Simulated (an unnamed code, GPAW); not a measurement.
# benzene-1,3-dithiol between two Ag chains: relaxation, then transmission at several levels

Aim: the conductance of benzene-1,3-dithiol between two Ag chains after relaxation, and whether geometry, basis or functional moves it most.

Method: unnamed-code plane waves; relaxation of the junction with the lead ends held; PAW set soft_1, in the first sound run; inputs show where later runs differ, in GPAW 26.7.0 and the unnamed code.

**1. The starting structure**

The cell holds 26 atoms: 14 Ag, 2 S, 4 H and 6 C. Its edges and angles: a = 18.415 Å, b = 9.573 Å, c = 39.949 Å, α = 90.0°, β = 90.0°, γ = 90.0°. Regions: left lead, 7 atoms (7 Ag); channel, 12 atoms (2 S, 4 H and 6 C); right lead, 7 atoms (7 Ag). Vacuum lies along a and b. The structure is stacked along c, and the current runs across the ab planes.

**2. Relaxing the atoms**

Transmission follows bond lengths closely, so the atoms between the held lead ends are relaxed first, from a slightly shaken start that lets symmetry break.

Contents of input.yaml:

```yaml
crystal:
  lattice:
    - [18.4148251226, 0.0, 0.0]
    - [0.0, 9.5729805387, 0.0]
    - [0.0, 0.0, 39.9494240986]
  atoms:
    - { symbol: Ag, position: [0.5, 0.5, 0.0332920944] }
    - { symbol: Ag, position: [0.5, 0.5, 0.0998762833] }
    - { symbol: Ag, position: [0.5, 0.5, 0.1664604722] }
    - { symbol: Ag, position: [0.5, 0.5, 0.2330446611] }
    - { symbol: Ag, position: [0.5, 0.5, 0.29962885] }
    - { symbol: Ag, position: [0.4968638347, 0.4905396385, 0.3670799824] }
    - { symbol: Ag, position: [0.5025459627, 0.5041664684, 0.4324746255] }
    - { symbol: S, position: [0.603091085, 0.6587155532, 0.4318567431] }
    - { symbol: H, position: [0.7581646793, 0.6597703163, 0.4468772467] }
    - { symbol: C, position: [0.6529259297, 0.6594304972, 0.4688194779] }
    - { symbol: C, position: [0.7264581859, 0.6576068631, 0.4685621627] }
    - { symbol: H, position: [0.5505212289, 0.6609688474, 0.4992145835] }
    - { symbol: C, position: [0.6135465163, 0.6561767816, 0.5006028467] }
    - { symbol: C, position: [0.7659178014, 0.6603918787, 0.4990997615] }
    - { symbol: H, position: [0.8201863139, 0.6666782638, 0.4999604147] }
    - { symbol: C, position: [0.7299175422, 0.6582019906, 0.529357413] }
    - { symbol: C, position: [0.6507150477, 0.654394363, 0.5304005023] }
    - { symbol: H, position: [0.759423716, 0.6624165677, 0.5559838292] }
    - { symbol: S, position: [0.6038116608, 0.6607263737, 0.5684923367] }
    - { symbol: Ag, position: [0.4984854656, 0.5008666267, 0.5665360754] }
    - { symbol: Ag, position: [0.4994896139, 0.4990466822, 0.6329193266] }
    - { symbol: Ag, position: [0.5, 0.5, 0.70037115] }
    - { symbol: Ag, position: [0.5, 0.5, 0.7669553389] }
    - { symbol: Ag, position: [0.5, 0.5, 0.8335395278] }
    - { symbol: Ag, position: [0.5, 0.5, 0.9001237167] }
    - { symbol: Ag, position: [0.5, 0.5, 0.9667079056] }
kpoints:
  mp_grid: { grid: [1, 1, 2] }
hamiltonian:
  xc: pbe
  pseudopotentials: { kind: paw, paw: { folder: soft_1 } }
scf:
  occupations: { method: fermi_dirac, width: 0.1 }
relax:
  f_tol: 0.03
  max_steps: 80
  constraints: [{ sites: [0, 1, 2, 3, 4, 21, 22, 23, 24, 25] }]
```

On the command line:

```sh
$ dft run input.yaml --threads 4 --pin off --max-ram 8192MiB --backend cpu --events-out ev --progress --plain --runs-dir out
```

Numbers of over 12 decimals in the logs are rounded to 6 here.

The program printed:

```text
Engine: dft, aarch64-unknown-linux-gnu
Pseudopotentials: kind: paw
Pseudopotential: Ag, paw, valence charge 19, recommended cutoff 420 eV (normal), soft_1/Ag.paw
Pseudopotential: S, paw, valence charge 6, recommended cutoff 420 eV (normal), soft_1/S.paw
Pseudopotential: H, paw, valence charge 1, recommended cutoff 420 eV (normal), soft_1/H.paw
Pseudopotential: C, paw, valence charge 4, recommended cutoff 420 eV (normal), soft_1/C.paw
Functional definition: PBE
  parameter kappa = 0.804
  parameter beta = 0.066725
  exchange = pbe_x(kappa = kappa, mu = beta*pi^2/3)
  correlation = pbe_c(beta = beta)
Crystal: 26 atoms, lattice volume = 7042.475 Å³
Basis set: ecut = 420 eV, 137507 PW (Γ), exchange–correlation on 250×128×540 points (8 copies of the dense FFT grid, shifted against one another)
Bands: 184, of which v1, the nominal top of the filled ones, is band 153 counted from 1 (152 counted from 0)
Symmetry: 1 space group operations
Space group: P1 (ITA 1), of the structure as read, at distance tolerance 1.9e-4 Å
k-points: 2
Non-local potential: Ag, projectors of the file, l = 0: 3, l = 1: 2, l = 2: 2, l = 3: 1
Non-local potential: S, projectors of the file, l = 0: 2, l = 1: 2, l = 2: 1
Non-local potential: H, projectors of the file, l = 0: 2, l = 1: 1
Non-local potential: C, projectors of the file, l = 0: 2, l = 1: 2, l = 2: 1
PAW form: soft (Blöchl's): semilocal exchange-correlation on the pseudo side does not see the compensation charge
PAW one-centre angular grid: Ag, 590 points (default); XC on 64 Gauss nodes
PAW one-centre angular grid: S, 110 points (default); XC on 64 Gauss nodes
PAW one-centre angular grid: H, 110 points (default); XC on 64 Gauss nodes
PAW one-centre angular grid: C, 110 points (default); XC on 64 Gauss nodes
Initial density: superposition of atomic densities (neutral atoms: chi_scale 0, normalization atom)
Initial wavefunctions: pseudopotential atomic-orbital guess
Functional: x = pbe(κ = 0.804, μ = 0.219515), c = pbe(β = 0.066725)
SCF iter   1: F=—  HF=-109631.294088 eV  |F-HF|=—  |Δ(HF+E_count)|=         —  Δρ=1.80e-2  dr2=6.26e1  ethr=3.10e-3  ⟨swp⟩=9.0  Hψ=1854  notcnv=0  defer=22
preconditioner: auto → LDOS  [metal: Δε(μ)=0.068 eV  Ē_g=6.720 eV  σ=0.100 eV  W_gap=0.17  n_scr=520 (ndim 8)  ℏωp=6.1 eV  f_vac=0.849  D(μ)=10.80/eV (n_scr^D=16)  β→1.0]
SCF iter   2: F=—  HF=-109622.337393 eV  |F-HF|=—  |Δ(HF+E_count)|=    8.96e0  Δρ=8.58e-3  dr2=8.13e0  ethr=3.10e-3  ⟨swp⟩=4.5  Hψ=874  notcnv=0  defer=32
SCF iter   3: F=—  HF=-109622.191478 eV  |F-HF|=—  |Δ(HF+E_count)|=   1.46e-1  Δρ=7.14e-3  dr2=3.62e0  ethr=2.66e-3  ⟨swp⟩=5.0  Hψ=1066  notcnv=0  defer=27
SCF iter   4: F=—  HF=-109621.353350 eV  |F-HF|=—  |Δ(HF+E_count)|=   8.38e-1  Δρ=2.82e-3  dr2=7.61e-1  ethr=1.18e-3  ⟨swp⟩=3.0  Hψ=755  notcnv=0  defer=32
SCF iter   5: F=—  HF=-109621.201995 eV  |F-HF|=—  |Δ(HF+E_count)|=   1.51e-1  Δρ=6.47e-4  dr2=6.09e-2  ethr=2.49e-4  ⟨swp⟩=3.0  Hψ=550  notcnv=0  defer=32
SCF iter   6: F=—  HF=-109621.193999 eV  |F-HF|=—  |Δ(HF+E_count)|=   8.00e-3  Δρ=2.52e-4  dr2=9.32e-3  ethr=1.99e-5  ⟨swp⟩=3.5  Hψ=636  notcnv=0  defer=27
SCF iter   7: F=—  HF=-109621.192915 eV  |F-HF|=—  |Δ(HF+E_count)|=   1.08e-3  Δρ=1.06e-4  dr2=1.42e-3  ethr=3.04e-6  ⟨swp⟩=2.0  Hψ=541  notcnv=0  defer=27
SCF iter   8: F=—  HF=-109621.193081 eV  |F-HF|=—  |Δ(HF+E_count)|=   1.66e-4  Δρ=6.18e-5  dr2=3.67e-4  ethr=4.65e-7  ⟨swp⟩=2.0  Hψ=545  notcnv=0  defer=27
SCF iter   9: F=—  HF=-109621.193078 eV  |F-HF|=—  |Δ(HF+E_count)|=   2.75e-6  Δρ=1.69e-5  dr2=3.56e-5  ethr=1.20e-7  ⟨swp⟩=2.0  Hψ=543  notcnv=0  defer=27
SCF iter  10: F=-109621.193092 eV  HF=-109621.193090 eV  |F-HF|=2.39e-6  |Δ(HF+E_count)|=   1.18e-5  Δρ=6.20e-6  dr2=4.57e-6  ethr=7.35e-9  ⟨swp⟩=5.0  Hψ=1331  notcnv=0
SCF 1 converged in 10 iterations: F = -109621.193092 eV  dr2 = 4.57e-6
  greatest PAW one-centre occupation: 1.001 electrons in one spin orbital (limit 2), on the Ag atom at site 6 (counted from 0), in its partial waves of l = 0
relax step   1: F+E_penalty+E_count = -109621.19309229 eV  Δ(F+E_penalty+E_count) = +0.000e0 eV  max|allowed force component| = 4.012e0 eV/Å  Δτ_max = 0.0000 Å  (10 SCF iters, dr2 threshold 2.25e-5 eV, accepted)
Initial density: handed on by an earlier stage of this run
Initial wavefunctions: those handed on with the density
iter 1 solved again at ethr=2.10e-4 eV; its pass at ethr=3.10e-3 eV (dr2=6.43e-1 eV) is discarded
SCF iter   1: F=—  HF=-109621.971109 eV  |F-HF|=—  |Δ(HF+E_count)|=         —  Δρ=2.96e-3  dr2=5.31e-1  ethr=2.10e-4  ⟨swp⟩=2.0  Hψ=1628  notcnv=0  defer=26
preconditioner: auto → LDOS  [insulator: Δε(μ)=0.275 eV  Ē_g=6.886 eV  σ=0.100 eV  W_gap=0.60  n_scr=520 (ndim 8)  ℏωp=6.1 eV  f_vac=0.862  D(μ)=6.17/eV (n_scr^D=10)  ε∞_Penn≈1.8  β→1.0]
SCF iter   2: F=—  HF=-109621.938040 eV  |F-HF|=—  |Δ(HF+E_count)|=   3.31e-2  Δρ=1.62e-3  dr2=2.80e-1  ethr=1.74e-4  ⟨swp⟩=3.0  Hψ=775  notcnv=0  defer=26
SCF iter   3: F=—  HF=-109621.878763 eV  |F-HF|=—  |Δ(HF+E_count)|=   5.93e-2  Δρ=6.95e-4  dr2=5.17e-2  ethr=9.14e-5  ⟨swp⟩=3.0  Hψ=858  notcnv=0  defer=28
SCF iter   4: F=—  HF=-109621.865665 eV  |F-HF|=—  |Δ(HF+E_count)|=   1.31e-2  Δρ=1.09e-4  dr2=9.30e-4  ethr=1.69e-5  ⟨swp⟩=3.0  Hψ=545  notcnv=0  defer=28
SCF iter   5: F=-109621.865807 eV  HF=-109621.865738 eV  |F-HF|=6.93e-5  |Δ(HF+E_count)|=   7.26e-5  Δρ=2.71e-5  dr2=5.82e-5  ethr=3.27e-8  ⟨swp⟩=4.0  Hψ=1603  notcnv=0
SCF 2 converged in 5 iterations: F = -109621.865807 eV  dr2 = 5.82e-5
relax step   2: F+E_penalty+E_count = -109621.86580727 eV  Δ(F+E_penalty+E_count) = -6.727e-1 eV  max|allowed force component| = 1.305e0 eV/Å  Δτ_max = 0.1941 Å  (5 SCF iters, dr2 threshold 1.00e-4 eV, accepted)
SCF iter   1: F=—  HF=-109622.077352 eV  |F-HF|=—  |Δ(HF+E_count)|=         —  Δρ=2.37e-3  dr2=2.66e-1  ethr=1.03e-3  ⟨swp⟩=6.5  Hψ=1010  notcnv=0  defer=16
preconditioner: auto → LDOS  [insulator: Δε(μ)=0.277 eV  Ē_g=6.896 eV  σ=0.100 eV  W_gap=0.60  n_scr=520 (ndim 8)  ℏωp=6.1 eV  f_vac=0.862  D(μ)=6.16/eV (n_scr^D=10)  ε∞_Penn≈1.8  β→1.0]
SCF iter   2: F=—  HF=-109622.052561 eV  |F-HF|=—  |Δ(HF+E_count)|=   2.48e-2  Δρ=1.16e-3  dr2=1.44e-1  ethr=8.69e-5  ⟨swp⟩=3.0  Hψ=860  notcnv=0  defer=28
SCF iter   3: F=—  HF=-109622.014932 eV  |F-HF|=—  |Δ(HF+E_count)|=   3.76e-2  Δρ=4.24e-4  dr2=1.87e-2  ethr=4.70e-5  ⟨swp⟩=3.0  Hψ=640  notcnv=0  defer=28
SCF iter   4: F=—  HF=-109622.010022 eV  |F-HF|=—  |Δ(HF+E_count)|=   4.91e-3  Δρ=9.02e-5  dr2=6.06e-4  ethr=6.11e-6  ⟨swp⟩=3.0  Hψ=560  notcnv=0  defer=22
[...]
relax step  33: F+E_penalty+E_count = -109623.32132579 eV  Δ(F+E_penalty+E_count) = -1.095e-2 eV  max|allowed force component| = 5.173e-2 eV/Å  Δτ_max = 0.1958 Å  (11 SCF iters, accepted)
relax step  34: F+E_penalty+E_count = -109623.33104680 eV  Δ(F+E_penalty+E_count) = -9.721e-3 eV  max|allowed force component| = 5.220e-2 eV/Å  Δτ_max = 0.1987 Å  (11 SCF iters, accepted)
relax step  35: F+E_penalty+E_count = -109623.33959530 eV  Δ(F+E_penalty+E_count) = -8.549e-3 eV  max|allowed force component| = 4.264e-2 eV/Å  Δτ_max = 0.1986 Å  (9 SCF iters, dr2 threshold 2.72e-6 eV, accepted)
relax step  36: F+E_penalty+E_count = -109623.34652057 eV  Δ(F+E_penalty+E_count) = -6.925e-3 eV  max|allowed force component| = 5.198e-2 eV/Å  Δτ_max = 0.1905 Å  (9 SCF iters, dr2 threshold 1.21e-6 eV, accepted)
relax step  37: F+E_penalty+E_count = -109623.35148101 eV  Δ(F+E_penalty+E_count) = -4.960e-3 eV  max|allowed force component| = 5.374e-2 eV/Å  Δτ_max = 0.1902 Å  (9 SCF iters, dr2 threshold 1.80e-6 eV, accepted)
relax step  38: F+E_penalty+E_count = -109623.35434420 eV  Δ(F+E_penalty+E_count) = -2.863e-3 eV  max|allowed force component| = 8.028e-2 eV/Å  Δτ_max = 0.1792 Å  (9 SCF iters, dr2 threshold 2.89e-6 eV, accepted)
relax step  39: F+E_penalty+E_count = -109623.35645258 eV  Δ(F+E_penalty+E_count) = -2.108e-3 eV  max|allowed force component| = 6.932e-2 eV/Å  Δτ_max = 0.0609 Å  (5 SCF iters, dr2 threshold 6.45e-6 eV, accepted)
relax step  40: F+E_penalty+E_count = -109623.35891830 eV  Δ(F+E_penalty+E_count) = -2.466e-3 eV  max|allowed force component| = 4.580e-2 eV/Å  Δτ_max = 0.0956 Å  (6 SCF iters, dr2 threshold 3.58e-6 eV, accepted)
relax step  41: F+E_penalty+E_count = -109623.35975370 eV  Δ(F+E_penalty+E_count) = -8.354e-4 eV  max|allowed force component| = 2.866e-2 eV/Å  Δτ_max = 0.0750 Å  (7 SCF iters, dr2 threshold 9.15e-7 eV, accepted)
relax step  42: F+E_penalty+E_count = -109623.35975388 eV  Δ(F+E_penalty+E_count) = -1.854e-7 eV  max|allowed force component| = 2.866e-2 eV/Å  Δτ_max = 0.0000 Å  (4 SCF iters, accepted)
SCF iter   1: F=—  HF=-109623.381400 eV  |F-HF|=—  |Δ(HF+E_count)|=         —  Δρ=1.28e-3  dr2=7.35e-2  ethr=2.10e-4  ⟨swp⟩=6.0  Hψ=941  notcnv=0  defer=11
SCF iter   2: F=—  HF=-109623.370971 eV  |F-HF|=—  |Δ(HF+E_count)|=   1.04e-2  Δρ=5.25e-4  dr2=3.37e-2  ethr=2.40e-5  ⟨swp⟩=3.0  Hψ=823  notcnv=0  defer=20
SCF iter   3: F=—  HF=-109623.360786 eV  |F-HF|=—  |Δ(HF+E_count)|=   1.02e-2  Δρ=9.92e-5  dr2=9.94e-4  ethr=1.10e-5  ⟨swp⟩=3.0  Hψ=679  notcnv=0  defer=20
SCF iter   4: F=—  HF=-109623.360618 eV  |F-HF|=—  |Δ(HF+E_count)|=   1.68e-4  Δρ=4.19e-5  dr2=1.80e-4  ethr=3.25e-7  ⟨swp⟩=3.0  Hψ=826  notcnv=0  defer=20
SCF iter   5: F=—  HF=-109623.360582 eV  |F-HF|=—  |Δ(HF+E_count)|=   3.68e-5  Δρ=9.28e-6  dr2=7.62e-6  ethr=5.88e-8  ⟨swp⟩=2.0  Hψ=616  notcnv=0  defer=20
SCF iter   6: F=—  HF=-109623.359959 eV  |F-HF|=—  |Δ(HF+E_count)|=   6.23e-4  Δρ=3.37e-6  dr2=8.25e-7  ethr=2.49e-9  ⟨swp⟩=3.0  Hψ=728  notcnv=0  defer=17
SCF iter   7: F=—  HF=-109623.359961 eV  |F-HF|=—  |Δ(HF+E_count)|=   1.91e-6  Δρ=1.35e-6  dr2=1.50e-7  ethr=3.27e-11  ⟨swp⟩=5.0  Hψ=1368  notcnv=0
SCF iter   8: F=-109623.359962 eV  HF=-109623.359961 eV  |F-HF|=2.34e-7  |Δ(HF+E_count)|=   6.86e-7  Δρ=5.06e-7  dr2=2.69e-8  ethr=3.27e-11  ⟨swp⟩=5.0  Hψ=1353  notcnv=0
SCF 43 converged in 8 iterations: F = -109623.359962 eV  dr2 = 2.69e-8
relax step  43: F+E_penalty+E_count = -109623.35996164 eV  Δ(F+E_penalty+E_count) = -2.078e-4 eV  max|allowed force component| = 2.558e-2 eV/Å  Δτ_max = 0.0563 Å  (8 SCF iters, accepted)
SCF converged after 8 iterations
Free energy (F): -109623.359962 eV
Harris-Foulkes:  -109623.359961 eV  (|F-HF|=2.34e-7)
Internal energy: -109623.134442 eV  (E = F + TS)
E sigma→0 (E₀):  -109623.247202 eV
Entropy (-TS):   -0.225519 eV (-8.674 meV/atom)
Fermi energy:    -3.957821 eV
--- Per-component energies (eV) ---
  E_band       = -9026.664231
  E_kinetic    = 7357.289410
  E_local      = -135540.605808  (includes V_loc(G=0)·N_el)
  E_nonlocal   = 677.140808
  E_hartree    = 64477.547669
  E_xc         = -2689.722813
  E_vxc        = -3329.550637  (∫ρ·V_xc dr)
  E_paw        = -57236.844216  (= ΣΔE_a)
  E_vpaw       = -7146.040235  (= ΣTr[D̂ρ^β])
  E_aug_tail   = 0.001105  (compensation charges beyond the density's cutoff)
  E_ewald      = 13332.059404
  E_smearing   = -0.225519  (= −TS)
  E_closure    = 0.000000  (closes the sum)
  Σ components = -109623.359962   (vs F -109623.359962, Δ=0.00e0)
--- Forces (eV/Å), atoms counted from 1 ---
  atom   1  Ag     0.00045762     0.00046814     0.03306949
  atom   2  Ag    -0.00047380    -0.00047198    -0.03129782
  atom   3  Ag    -0.01109813    -0.01165910     0.03957034
  atom   4  Ag     0.02984882     0.02900249    -0.04224833
  atom   5  Ag    -0.01515548    -0.01166180     0.22026380
  atom   6  Ag    -0.00411126    -0.00660239     0.00017503
  atom   7  Ag    -0.00050201     0.00217923    -0.01131932
  atom   8  S      0.00438325    -0.00199965     0.00229243
  atom   9  H     -0.00089495     0.00088274     0.00281225
  atom  10  C      0.00710810     0.00416895     0.00712984
  atom  11  C     -0.00308948    -0.00153530     0.00842050
  atom  12  H      0.00337506    -0.00062155    -0.00090997
  atom  13  C      0.00140191    -0.00345621     0.01950321
  atom  14  C     -0.00558086    -0.00113307    -0.00527229
  atom  15  H     -0.00345221     0.00127915    -0.00067318
  atom  16  C      0.00308946     0.00326457     0.00728512
  atom  17  C      0.00629954     0.00172820    -0.02558146
  atom  18  H     -0.00655718    -0.00120632    -0.00940160
  atom  19  S     -0.01070184    -0.00367146     0.00548089
  atom  20  Ag     0.01609473     0.00967517     0.00355062
  atom  21  Ag    -0.01247290    -0.01181945    -0.00015300
  atom  22  Ag    -0.00265393    -0.00805823    -0.29145227
  atom  23  Ag     0.00428525     0.01547192     0.14026432
  atom  24  Ag     0.00051301    -0.00396592    -0.08855803
  atom  25  Ag    -0.00010260    -0.00039095     0.06026626
  atom  26  Ag     0.00002101     0.00014937    -0.04320798
  max |Σ_I F_I| component: 3.11e-5 eV/Å
--- Relaxed structure (43 steps of the walk, 43 accepted, 0 SCFs on fresh bases) ---
  F+E_penalty+E_count = -109623.35996164 eV   max|allowed force component| = 2.558e-2 eV/Å
  atoms:
    - { symbol: Ag, position: [0.5, 0.500000, 0.0332920944] }
    - { symbol: Ag, position: [0.5, 0.500000, 0.0998762833] }
    - { symbol: Ag, position: [0.5, 0.500000, 0.1664604722] }
    - { symbol: Ag, position: [0.5, 0.500000, 0.2330446611] }
    - { symbol: Ag, position: [0.5, 0.500000, 0.29962885] }
    - { symbol: Ag, position: [0.559195, 0.619027, 0.352970] }
    - { symbol: Ag, position: [0.494295, 0.531576, 0.409041] }
    - { symbol: S, position: [0.436542, 0.552607, 0.461954] }
    - { symbol: H, position: [0.585409, 0.434208, 0.469711] }
    - { symbol: C, position: [0.496431, 0.533563, 0.495861] }
    - { symbol: C, position: [0.565798, 0.471745, 0.493836] }
    - { symbol: H, position: [0.418943, 0.630687, 0.529318] }
    - { symbol: C, position: [0.472117, 0.581312, 0.527430] }
    - { symbol: C, position: [0.608755, 0.458639, 0.522372] }
    - { symbol: H, position: [0.662326, 0.410717, 0.520366] }
    - { symbol: C, position: [0.584642, 0.506197, 0.553493] }
    - { symbol: C, position: [0.515741, 0.568235, 0.556041] }
    - { symbol: H, position: [0.619040, 0.496719, 0.575590] }
    - { symbol: S, position: [0.482671, 0.644564, 0.593871] }
    - { symbol: Ag, position: [0.434746, 0.478502, 0.637604] }
    - { symbol: Ag, position: [0.561160, 0.618932, 0.644327] }
    - { symbol: Ag, position: [0.5, 0.500000, 0.70037115] }
    - { symbol: Ag, position: [0.5, 0.500000, 0.7669553389] }
    - { symbol: Ag, position: [0.5, 0.500000, 0.8335395278] }
    - { symbol: Ag, position: [0.5, 0.500000, 0.900124] }
    - { symbol: Ag, position: [0.5, 0.500000, 0.9667079056] }
```

Run time: 37 min. Hardware: 4 threads of Arm Neoverse V1, shared host; peak memory 7.1 GiB; 2.4 h of CPU time.

Relaxation path (22 of 43):

| step | energy less that of the first step (eV) | largest force component (eV/Å) |
| --- | --- | --- |
| 1 | 0.0000 | 4.0122 |
| 3 | -0.8169 | 0.5773 |
| 5 | -0.9552 | 0.1156 |
| 7 | -1.0762 | 0.1070 |
| 9 | -1.1715 | 0.1881 |
| 11 | -1.2444 | 0.1174 |
| 13 | -1.3260 | 0.2165 |
| 15 | -1.4438 | 0.1311 |
| 17 | -1.5698 | 0.2412 |
| 19 | -1.6648 | 0.2956 |
| 21 | -1.7589 | 0.1421 |
| 23 | -1.8434 | 0.1133 |
| 25 | -1.9535 | 0.0885 |
| 27 | -2.0266 | 0.0863 |
| 29 | -2.0728 | 0.0896 |
| 31 | -2.1029 | 0.0831 |
| 33 | -2.1282 | 0.0517 |
| 35 | -2.1465 | 0.0426 |
| 37 | -2.1584 | 0.0537 |
| 39 | -2.1634 | 0.0693 |
| 41 | -2.1667 | 0.0287 |
| 43 | -2.1669 | 0.0256 |

The atoms that moved most (Å):

| atom | dx | dy | dz | length |
| --- | --- | --- | --- | --- |
| H9 | -3.181 | -2.159 | 0.912 | 3.952 |
| H15 | -2.907 | -2.450 | 0.815 | 3.888 |
| C14 | -2.894 | -1.931 | 0.930 | 3.601 |
| C11 | -2.959 | -1.779 | 1.010 | 3.597 |
| S8 | -3.067 | -1.016 | 1.202 | 3.447 |
| C10 | -2.882 | -1.205 | 1.080 | 3.305 |
| C16 | -2.675 | -1.455 | 0.964 | 3.194 |
| H18 | -2.585 | -1.586 | 0.783 | 3.132 |

The relaxed structure:

```cif
data_structure
_symmetry_space_group_name_H-M 'P 1'
_symmetry_Int_Tables_number 1
_cell_length_a 18.4148
_cell_length_b 9.5730
_cell_length_c 39.9494
_cell_angle_alpha 90.000
_cell_angle_beta 90.000
_cell_angle_gamma 90.000
_cell_volume 7042.47
loop_
_atom_site_label
_atom_site_type_symbol
_atom_site_fract_x
_atom_site_fract_y
_atom_site_fract_z
_atom_site_occupancy
Ag1 Ag 0.50000 0.50000 0.03329 1
Ag2 Ag 0.50000 0.50000 0.09988 1
Ag3 Ag 0.50000 0.50000 0.16646 1
Ag4 Ag 0.50000 0.50000 0.23304 1
Ag5 Ag 0.50000 0.50000 0.29963 1
Ag6 Ag 0.55920 0.61903 0.35297 1
Ag7 Ag 0.49430 0.53158 0.40904 1
S8 S 0.43654 0.55261 0.46195 1
H9 H 0.58541 0.43421 0.46971 1
C10 C 0.49643 0.53356 0.49586 1
C11 C 0.56580 0.47175 0.49384 1
H12 H 0.41894 0.63069 0.52932 1
C13 C 0.47212 0.58131 0.52743 1
C14 C 0.60875 0.45864 0.52237 1
H15 H 0.66233 0.41072 0.52037 1
C16 C 0.58464 0.50620 0.55349 1
C17 C 0.51574 0.56823 0.55604 1
H18 H 0.61904 0.49672 0.57559 1
S19 S 0.48267 0.64456 0.59387 1
Ag20 Ag 0.43475 0.47850 0.63760 1
Ag21 Ag 0.56116 0.61893 0.64433 1
Ag22 Ag 0.50000 0.50000 0.70037 1
Ag23 Ag 0.50000 0.50000 0.76696 1
Ag24 Ag 0.50000 0.50000 0.83354 1
Ag25 Ag 0.50000 0.50000 0.90012 1
Ag26 Ag 0.50000 0.50000 0.96671 1
```

This step gave:

```yaml
free_energy: -109623.3600 eV
smearing_term_ts: 0.2255 eV
symmetry_operations: 1
```

The relaxation lowered the energy of the cell by 2.17 eV.

(Part 1 of 3 ends here.)

[Logs are printed without paths, hosts, clocks, repeated set-up lines and the standing remarks that a program may print on its own settings, such as how far it seeks lower states.]

[Hosts, paths, dates, database ids (printed as entryN), source tags and the programs' standing remarks are cut or masked in the printed files.]
